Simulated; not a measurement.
# S on Ag(111): change of the work function, part 3 of 5

Aim: the work function of Ag(111) at several coverages of S (fcc site), and the dipole that each adsorbate carries.

Plane-wave DFT, PBE, built-in PAW.

So far, work function, upper face (eV): step 2 (the clean slab) 4.47; step 3 (17 atoms, coverage 0.25 ML, cell 2x2) 5.59.

### 4. The covered slab, k-mesh 6×6×1, coverage 0.5 ML

System of this step: Ag8S (S/Ag(111)). The cell holds 18 atoms: 16 Ag and 2 S. Its edges and angles: a = 5.784 Å, b = 5.784 Å, c = 27.187 Å, α = 90.0°, β = 90.0°, γ = 60.0°. Vacuum lies along c.

Another coverage, to see how the dipoles act on each other as their distance changes.

Input file input.yaml:

```yaml
crystal:
  lattice:
    - [5.7841334702, 1.0e-10, 0.0]
    - [2.892066735, 5.0092065241, 0.0]
    - [0.0, 0.0, 27.1867308426]
  atoms:
    - { symbol: Ag, position: [0.0, 0.0, 0.3310438483] }
    - { symbol: Ag, position: [0.1666666667, 0.1666666667, 0.4179010219] }
    - { symbol: Ag, position: [0.3333333333, 0.3333333333, 0.5057630161] }
    - { symbol: Ag, position: [0.0, 0.0, 0.5944532751] }
    - { symbol: Ag, position: [0.0, 0.5, 0.3310438483] }
    - { symbol: Ag, position: [0.1666666667, 0.6666666667, 0.4179010219] }
    - { symbol: Ag, position: [0.3333333333, 0.8333333333, 0.5057630161] }
    - { symbol: Ag, position: [0.0, 0.5, 0.5944532751] }
    - { symbol: Ag, position: [0.5, 0.0, 0.3310438483] }
    - { symbol: Ag, position: [0.6666666667, 0.1666666667, 0.4179010219] }
    - { symbol: Ag, position: [0.8333333333, 0.3333333333, 0.5057630161] }
    - { symbol: Ag, position: [0.5, 0.0, 0.5944532751] }
    - { symbol: Ag, position: [0.5, 0.5, 0.3310438483] }
    - { symbol: Ag, position: [0.6666666667, 0.6666666667, 0.4179010219] }
    - { symbol: Ag, position: [0.8333333333, 0.8333333333, 0.5057630161] }
    - { symbol: Ag, position: [0.5, 0.5, 0.5944532751] }
    - { symbol: S, position: [0.1666666667, 0.1666666667, 0.6689561517] }
    - { symbol: S, position: [0.6666666667, 0.1666666667, 0.6689561517] }
kpoints:
  mp_grid: { grid: [6, 6, 1] }
hamiltonian:
  xc: pbe
scf:
  occupations: { method: fermi_dirac, width: 0.1 }
  convergence: { dr2_threshold: 1.0e-08 }
efield:
  axis: 3
  dipole_correction: true
  ramp_position: 0.97
  ramp_width: 0.06
relax:
  f_tol: 0.02
  max_steps: 60
  constraints: [{ sites: [0, 1, 4, 5, 8, 9, 12, 13] }]
output:
  bader: true
  dos: { projected: true, e_range: [-8, 4] }
  write_potential: true
  write_density: true
  volumetric_format: npy
```

Command:

```sh
> dft run input.yaml --threads 4 --pin off --max-ram 12288MiB --backend cpu --events-out ev --progress --plain --runs-dir out
```

Numbers of over 12 decimals in the logs are rounded to 6 here.

The log of the run:

```text
[...]
Crystal: 18 atoms, lattice volume = 787.706 Å³
Basis set: ecut = 420 eV, 15475 PW (Γ), exchange–correlation on 80×80×384 points (8 copies of the dense FFT grid, shifted against one another)
Bands: 190, of which v1, the nominal top of the filled ones, is band 158 counted from 1 (157 counted from 0)
Symmetry: 4 space group operations
[...]
k-points: 13 of 36 (time reversal used)
[...]
SCF iter   1: F=—  HF=-123250.157729 eV  |F-HF|=—  |Δ(HF+E_count)|=         —  Δρ=3.26e-3  dr2=1.89e0  ethr=1.77e-3  p=-0.299 e·Å  D=-6.88e-2 V/Å  ΔV_dip=1.87 eV  dr2_dipole=9.30e-1  V_vac-E_F(+/−)=6.14/4.27 eV  ⟨swp⟩=7.0  Hψ=9950  notcnv=0  defer=209
[...]
SCF iter   9: F=-123250.115349 eV  HF=-123250.115349 eV  |F-HF|=1.67e-8  |Δ(HF+E_count)|=   4.76e-8  Δρ=9.56e-7  dr2=9.04e-9  ethr=3.16e-12  p=-0.246 e·Å  D=-5.64e-2 V/Å  ΔV_dip=1.53 eV  dr2_dipole=1.01e-9  V_vac-E_F(+/−)=6.00/4.47 eV  ⟨swp⟩=14.9  Hψ=20240  notcnv=0
SCF 1 converged in 9 iterations: F = -123250.115349 eV  dr2 = 9.04e-9
[...]
relax step   1: F+E_penalty+E_count = -123250.11534913 eV  Δ(F+E_penalty+E_count) = +0.000e0 eV  max|allowed force component| = 6.730e-1 eV/Å  Δτ_max = 0.0000 Å  (9 SCF iters, accepted)
[...]
SCF iter   8: F=-123250.251082 eV  HF=-123250.251082 eV  |F-HF|=2.57e-8  |Δ(HF+E_count)|=   8.14e-8  Δρ=9.27e-7  dr2=7.28e-9  ethr=3.16e-12  p=-0.224 e·Å  D=-5.15e-2 V/Å  ΔV_dip=1.40 eV  dr2_dipole=4.36e-11  V_vac-E_F(+/−)=5.87/4.47 eV  ⟨swp⟩=14.5  Hψ=17711  notcnv=0
SCF 2 converged in 8 iterations: F = -123250.251082 eV  dr2 = 7.28e-9
relax step   2: F+E_penalty+E_count = -123250.25108247 eV  Δ(F+E_penalty+E_count) = -1.357e-1 eV  max|allowed force component| = 2.811e-1 eV/Å  Δτ_max = 0.1310 Å  (8 SCF iters, accepted)
SCF iter   1: F=—  HF=-123250.278197 eV  |F-HF|=—  |Δ(HF+E_count)|=         —  Δρ=1.25e-3  dr2=1.93e-2  ethr=4.42e-5  p=-0.224 e·Å  D=-5.15e-2 V/Å  ΔV_dip=1.40 eV  dr2_dipole=5.46e-3  V_vac-E_F(+/−)=5.87/4.47 eV  ⟨swp⟩=3.4  Hψ=5355  notcnv=0  defer=242
[...]
SCF iter   8: F=-123250.275904 eV  HF=-123250.275904 eV  |F-HF|=6.23e-9  |Δ(HF+E_count)|=   4.70e-8  Δρ=5.57e-7  dr2=2.96e-9  ethr=3.16e-12  p=-0.218 e·Å  D=-5.00e-2 V/Å  ΔV_dip=1.36 eV  dr2_dipole=2.88e-10  V_vac-E_F(+/−)=5.83/4.47 eV  ⟨swp⟩=14.8  Hψ=17100  notcnv=0
SCF 3 converged in 8 iterations: F = -123250.275904 eV  dr2 = 2.96e-9
relax step   3: F+E_penalty+E_count = -123250.27590443 eV  Δ(F+E_penalty+E_count) = -2.482e-2 eV  max|allowed force component| = 9.121e-2 eV/Å  Δτ_max = 0.0549 Å  (8 SCF iters, accepted)
[...]
relax step   4: F+E_penalty+E_count = -123250.28173695 eV  Δ(F+E_penalty+E_count) = -5.833e-3 eV  max|allowed force component| = 3.244e-2 eV/Å  Δτ_max = 0.0576 Å  (8 SCF iters, accepted)
SCF iter   1: F=—  HF=-123250.281884 eV  |F-HF|=—  |Δ(HF+E_count)|=         —  Δρ=3.03e-4  dr2=5.74e-4  ethr=2.03e-6  p=-0.221 e·Å  D=-5.08e-2 V/Å  ΔV_dip=1.38 eV  dr2_dipole=4.56e-6  V_vac-E_F(+/−)=5.85/4.47 eV  ⟨swp⟩=3.0  Hψ=4845  notcnv=0  defer=240
[...]
SCF iter   7: F=-123250.282162 eV  HF=-123250.282162 eV  |F-HF|=3.94e-9  |Δ(HF+E_count)|=   4.87e-9  Δρ=1.87e-7  dr2=2.35e-10  ethr=3.16e-12  p=-0.221 e·Å  D=-5.08e-2 V/Å  ΔV_dip=1.38 eV  dr2_dipole=2.22e-12  V_vac-E_F(+/−)=5.85/4.47 eV  ⟨swp⟩=8.0  Hψ=14381  notcnv=0
SCF 5 converged in 7 iterations: F = -123250.282162 eV  dr2 = 2.35e-10
relax step   5: F+E_penalty+E_count = -123250.28216228 eV  Δ(F+E_penalty+E_count) = -4.253e-4 eV  max|allowed force component| = 6.794e-3 eV/Å  Δτ_max = 0.0128 Å  (7 SCF iters, accepted)
[...]
SCF converged after 7 iterations
Free energy (F): -123250.282162 eV
[...]
Internal energy: -123250.074590 eV  (E = F + TS)
E sigma→0 (E₀):  -123250.178376 eV
Entropy (-TS):   -0.207572 eV (-11.532 meV/atom)
Fermi energy:    3.174312 eV
Dipole field:    D = -0.050770 V/Å  (p = -0.221009 e·Å, saw-weighted, corrected)
Work function:   Φ+ = 5.8506 eV   Φ− = 4.4703 eV
[...]
--- Forces (eV/Å), atoms counted from 1 ---
  atom   1  Ag     0.00000000    -0.02157102    -0.14528611
  atom   2  Ag     0.00000000    -0.06454058     0.13902720
  atom   3  Ag     0.00000000    -0.00249980     0.00048002
  atom   4  Ag    -0.00000000     0.00407060     0.00679434
  atom   5  Ag    -0.00000000     0.02310240    -0.12229912
  atom   6  Ag    -0.00000000     0.06071444     0.12846647
  atom   7  Ag     0.00000000    -0.00047906    -0.00154418
  atom   8  Ag    -0.00000000     0.00591217    -0.00325380
  atom   9  Ag     0.00000000    -0.02157102    -0.14528611
  atom  10  Ag     0.00000000    -0.06454058     0.13902720
  atom  11  Ag     0.00000000    -0.00249980     0.00048002
  atom  12  Ag    -0.00000000     0.00407060     0.00679434
  atom  13  Ag    -0.00000000     0.02310240    -0.12229912
  atom  14  Ag    -0.00000000     0.06071444     0.12846647
  atom  15  Ag     0.00000000    -0.00047906    -0.00154418
  atom  16  Ag    -0.00000000     0.00591217    -0.00325380
  atom  17  S      0.00000000    -0.00471067    -0.00238255
  atom  18  S      0.00000000    -0.00471067    -0.00238255
  max |Σ_I F_I| component: 4.53e-6 eV/Å
--- Band table (eV; the first three rows and the last of 13) ---
  k-point 0: bands = [... 154 lower, 2.7507, 3.3876, 3.4110, 3.4962, 3.9983, 4.1352, 4.2803, 4.3997, ... 28 higher]
  k-point 1: bands = [... 154 lower, 2.5744, 2.8003, 3.1615, 3.2606, 3.3092, 3.8615, 4.2166, 4.3648, ... 28 higher]
  k-point 2: bands = [... 154 lower, 2.2396, 2.6207, 2.9708, 3.1001, 3.5049, 3.7697, 4.1704, 4.2274, ... 28 higher]
  k-point 12: bands = [... 154 lower, 1.9901, 2.1244, 2.1286, 2.6227, 2.7377, 3.4328, 4.3535, 4.4399, ... 28 higher]
--- Relaxed structure (5 steps of the walk, 5 accepted, 0 SCFs on fresh bases) ---
  F+E_penalty+E_count = -123250.28216228 eV   max|allowed force component| = 6.794e-3 eV/Å
  atoms:
    - { symbol: Ag, position: [-4.240435163588616e-18, 0.0, 0.331044] }
    - { symbol: Ag, position: [0.166667, 0.166667, 0.4179010219] }
    - { symbol: Ag, position: [0.333475, 0.333050, 0.505299] }
    - { symbol: Ag, position: [0.00652319, -0.013046, 0.597047] }
    - { symbol: Ag, position: [0.0, 0.5, 0.331044] }
    - { symbol: Ag, position: [0.166667, 0.6666666667, 0.4179010219] }
    - { symbol: Ag, position: [0.333343, 0.833314, 0.507616] }
    - { symbol: Ag, position: [-0.00223319, 0.504466, 0.593474] }
    - { symbol: Ag, position: [0.5, 0.0, 0.331044] }
    - { symbol: Ag, position: [0.666667, 0.1666666667, 0.4179010219] }
    - { symbol: Ag, position: [0.833475, 0.333050, 0.505299] }
    - { symbol: Ag, position: [0.506523, -0.013046, 0.597047] }
    - { symbol: Ag, position: [0.500000, 0.500000, 0.331044] }
    - { symbol: Ag, position: [0.666667, 0.666667, 0.4179010219] }
    - { symbol: Ag, position: [0.833343, 0.833314, 0.507616] }
    - { symbol: Ag, position: [0.497767, 0.504466, 0.593474] }
    - { symbol: S, position: [0.152283, 0.195434, 0.664110] }
    - { symbol: S, position: [0.652283, 0.195434, 0.664110] }
--- Bader charges: 18 sites ---
  site symbol  charge [e]  shift [e]
     0     Ag     -0.0235     0.0000
     1     Ag      0.0250     0.0000
     2     Ag      0.0013     0.0000
     3     Ag      0.1938     0.0014
     4     Ag     -0.0171     0.0000
     5     Ag      0.0171     0.0000
     6     Ag     -0.0047     0.0000
     7     Ag      0.1382     0.0013
     8     Ag     -0.0235     0.0000
     9     Ag      0.0250     0.0000
    10     Ag      0.0013     0.0000
    11     Ag      0.1938     0.0014
    12     Ag     -0.0171     0.0000
    13     Ag      0.0171     0.0000
    14     Ag     -0.0047     0.0000
    15     Ag      0.1382     0.0013
    16      S     -0.3301     0.0027
    17      S     -0.3301     0.0027
  estimated error of the sums over rays = 3.4e-4 e
```

It took 2.3 min on 4 threads of Intel Xeon 6975P-C (Granite Rapids), shared host; peak memory 4 GiB.

The steps of the relaxation:

| step | energy less that of the first step (eV) | largest force component (eV/Å) |
| --- | --- | --- |
| 1 | 0.0000 | 0.6730 |
| 2 | -0.1357 | 0.2811 |
| 3 | -0.1606 | 0.0912 |
| 4 | -0.1664 | 0.0324 |
| 5 | -0.1668 | 0.0068 |

Forces are held to the 4 operations that the run works with; a distortion that breaks them can't arise in this run.

The atoms that moved most (Å):

| atom | dx | dy | dz | length |
| --- | --- | --- | --- | --- |
| S18 | 0.000 | 0.144 | -0.132 | 0.195 |
| S17 | 0.000 | 0.144 | -0.132 | 0.195 |
| Ag4 | 0.000 | -0.065 | 0.071 | 0.096 |
| Ag12 | 0.000 | -0.065 | 0.071 | 0.096 |
| Ag7 | 0.000 | 0.000 | 0.050 | 0.050 |
| Ag15 | 0.000 | 0.000 | 0.050 | 0.050 |
| Ag8 | 0.000 | 0.022 | -0.027 | 0.035 |
| Ag16 | 0.000 | 0.022 | -0.027 | 0.035 |

The relaxed structure:

```xyz
18
Lattice="5.7841 0.0000 0.0000 2.8921 5.0092 0.0000 0.0000 0.0000 27.1867" Properties=species:S:1:pos:R:3
Ag    0.0000    0.0000    9.0000
Ag    1.4460    0.8349   11.3614
Ag    2.8921    1.6683   13.7374
Ag    0.0000   -0.0654   16.2318
Ag    1.4460    2.5046    9.0000
Ag    2.8921    3.3395   11.3614
Ag    4.3381    4.1742   13.8004
Ag    1.4460    2.5270   16.1346
Ag    2.8921    0.0000    9.0000
Ag    4.3381    0.8349   11.3614
Ag    5.7841    1.6683   13.7374
Ag    2.8921   -0.0654   16.2318
Ag    4.3381    2.5046    9.0000
Ag    5.7841    3.3395   11.3614
Ag    7.2302    4.1742   13.8004
Ag    4.3381    2.5270   16.1346
S     1.4460    0.9790   18.0550
S     4.3381    0.9790   18.0550
```

This step gave:

```
energy at zero smearing        : -123250.1784 eV
work function, upper face      : 5.851 eV
work function, lower face      : 4.470 eV
dipole along the normal        : -0.2210 e·Å
step between the vacuum levels : 1.380 eV
```

The density of states has structure finer than the step of the table below, so its rows give means over 0.25 eV, whole bins alone (the curve runs from -8 to 1.98 eV). Peaks (eV: height): -4.600: 91.4, -4.420: 82.3, -4.300: 77.0, -3.940: 71.2, -3.700: 68.0, -3.040: 75.4, -2.950: 82.5.

The density of states by energy, zero at the Fermi level; means over each step:

| energy (eV) | density of states (states/eV a cell) |
| --- | --- |
| -7.50 | 0 |
| -7.25 | 0.402 |
| -7.00 | 1.16 |
| -6.75 | 1.31 |
| -6.50 | 1.71 |
| -6.25 | 6.63 |
| -6.00 | 28.2 |
| -5.75 | 50.0 |
| -5.50 | 45.8 |
| -5.25 | 40.2 |
| -5.00 | 40.2 |
| -4.75 | 49.2 |
| -4.50 | 65.7 |
| -4.25 | 48.1 |
| -4.00 | 54.0 |
| -3.75 | 53.1 |
| -3.50 | 55.4 |
| -3.25 | 50.2 |
| -3.00 | 58.9 |
| -2.75 | 17.3 |
| -2.50 | 7.44 |
| -2.25 | 4.37 |
| -2.00 | 6.93 |
| -1.75 | 7.28 |
| -1.50 | 6.27 |
| -1.25 | 7.83 |
| -1.00 | 7.55 |
| -0.75 | 4.89 |
| -0.50 | 5.31 |
| -0.25 | 7.84 |
| 0.00 | 5.54 |
| 0.25 | 6.27 |
| 0.50 | 2.60 |
| 0.75 | 4.87 |
| 1.00 | 7.08 |
| 1.25 | 7.14 |
| 1.50 | 5.32 |
| 1.75 | 5.57 |

Projected DOS per atom over height of the atomic layer and energy from the Fermi level. Layers: Ag4 Ag4 Ag4 Ag4 S2 from below.

Ten even steps from '0' (0.00 states/eV) to '9' (4.02 states/eV), each cell a mean:
```
00001
00001
00000
00000
00001
00002
00003
00002
00002
00011
44421
98861
96881
96681
89881
55671
68761
26541
00000
00000
00000
00000
```
Columns: height of the atomic layer (Å) from 9 to 18.1 (not evenly spaced); rows upwards: energy from the Fermi level (eV) from -7.96 to 1.95.

The relaxation took 5 steps and lowered the energy by 0.17 eV; the largest force on the free atoms ends at 0.0068 eV/Å.

The covered face has 5.85 eV, +1.38 eV against the clean one; the bare back face has moved by +0.02 eV, a measure of how thin the slab is.

### 5. The covered slab, k-mesh 12×12×1, coverage 1 ML

System of this step: Ag4S (S/Ag(111)). The cell holds 5 atoms: 4 Ag and 1 S. Cell: a = 2.892 Å, b = 2.892 Å, c = 27.187 Å, α = 90.0°, β = 90.0°, γ = 60.0°. Vacuum lies along c.

Another coverage, to see how the dipoles act on each other as their distance changes.

input.yaml, the sections that differ from step 4:

```yaml
crystal:
  lattice:
    - [2.8920667351, 0.0, 0.0]
    - [1.4460333675, 2.504603262, 0.0]
    - [0.0, 0.0, 27.1867308426]
  atoms:
    - { symbol: Ag, position: [0.0, 0.0, 0.3310438483] }
    - { symbol: Ag, position: [0.3333333333, 0.3333333333, 0.4179010219] }
    - { symbol: Ag, position: [0.6666666667, 0.6666666667, 0.5057630161] }
    - { symbol: Ag, position: [0.0, 0.0, 0.5944532751] }
    - { symbol: S, position: [0.3333333333, 0.3333333333, 0.6689561517] }
kpoints:
  mp_grid: { grid: [12, 12, 1] }
relax:
  f_tol: 0.02
  max_steps: 60
  constraints: [{ sites: [0, 1] }]
output:
  bader: true
  write_potential: true
  write_density: true
  volumetric_format: npy
# hamiltonian, scf, efield: as in step 4
```

The log of the run:

```text
[...]
Crystal: 5 atoms, lattice volume = 196.927 Å³
Basis set: ecut = 420 eV, 3859 PW (Γ), exchange–correlation on 40×40×384 points (8 copies of the dense FFT grid, shifted against one another)
Bands: 50, of which v1, the nominal top of the filled ones, is band 41 counted from 1 (40 counted from 0)
Symmetry: 6 space group operations
[...]
- { symbol: Ag, position: [0.666667, 0.666667, 0.506285] }
[...]
- { symbol: S, position: [0.333333, 0.333333, 0.674427] }
--- Bader charges: 5 sites ---
  site symbol  charge [e]  shift [e]
     0     Ag     -0.0214     0.0000
     1     Ag      0.0194     0.0000
     2     Ag      0.0032     0.0000
     3     Ag      0.1921     0.0002
     4      S     -0.1933     0.0002
  estimated error of the sums over rays = 3.9e-4 e
[key lines of the parts left out:]
SCF converged after 8 iterations
Free energy (F): -31263.017174 eV
Fermi energy:    3.828289 eV
Dipole field:    D = -0.044726 V/Å  (p = -0.048675 e·Å, saw-weighted, corrected)
Work function:   Φ+ = 5.6744 eV   Φ− = 4.4584 eV
```

Wall time 8.7 s (4 threads); peak memory 0.6 GiB; 33 s of CPU time.

Step by step:

| step | energy less that of the first step (eV) | largest force component (eV/Å) |
| --- | --- | --- |
| 1 | 0.0000 | 0.4968 |
| 2 | -0.0274 | 0.2160 |
| 3 | -0.0338 | 0.0096 |

Forces are held to the 6 operations that the run works with; a distortion that breaks them can't arise in this run.

The atoms that moved most (Å):

| atom | dx | dy | dz | length |
| --- | --- | --- | --- | --- |
| S5 | 0.000 | 0.000 | 0.149 | 0.149 |
| Ag3 | 0.000 | 0.000 | 0.014 | 0.014 |

Final coordinates:

```xyz
5
Lattice="2.8921 0.0000 0.0000 1.4460 2.5046 0.0000 0.0000 0.0000 27.1867" Properties=species:S:1:pos:R:3
Ag    0.0000    0.0000    9.0000
Ag    1.4460    0.8349   11.3614
Ag    2.8921    1.6697   13.7642
Ag    0.0000    0.0000   16.1662
S     1.4460    0.8349   18.3355
```

The relaxation took 3 steps and lowered the energy by 0.034 eV; the largest force on the free atoms ends at 0.0096 eV/Å.

The covered face has 5.67 eV, +1.20 eV against the clean one; the bare back face has moved by +0.01 eV, a measure of how thin the slab is.

### 6. Work function against coverage

This step: plane-wave DFT, PBE, built-in PAW; work function against coverage.

The runs are now put side by side.

Numbers from this step:

| Item | Value |
| --- | --- |
| work function of the clean face | 4.469 eV |
| largest change of the work function | 1.381 eV |

Table of work function of the covered face by coverage:

| coverage (adsorbates/nm²) | work function of the covered face (eV) |
| --- | --- |
| 0.00 | 4.47 |
| 3.45 | 5.59 |
| 6.90 | 5.85 |
| 13.81 | 5.67 |

The dipole per adsorbate comes from the change of the cell's dipole. Coverage, by row:

| coverage (1/nm²) | coverage (ML) | work function (eV) | change (eV) | dipole per adsorbate, positive end outwards (debye) | mean height of the added atoms over the highest substrate atom (Å) |
| --- | --- | --- | --- | --- | --- |
| 3.451 | 0.25 | 5.591 | 1.122 | -0.844 | 1.724 |
| 6.903 | 0.5 | 5.851 | 1.381 | -0.523 | 1.823 |
| 13.81 | 1 | 5.674 | 1.205 | -0.23 | 2.169 |

(Part 3 of 5 ends here.)

[Logs are printed without paths, hosts, clocks, repeated set-up lines and the standing remarks that a program may print on its own settings, such as how far it seeks lower states.]

[Hosts, paths, dates, database ids (printed as entryN), source tags and the programs' standing remarks are cut or masked in the printed files.]

[Maps of the electrostatic potential energy from the program leave out the sawtooth potential of an applied field or a dipole correction, so their vacuum need not be flat; planar profiles and work functions include it.]

[The density of states shown here was stored with 400 of the rows of the run's finer table, so its peaks can read low, often by over a quarter, or be missed, and its means over a window can be off by a tenth or more.]
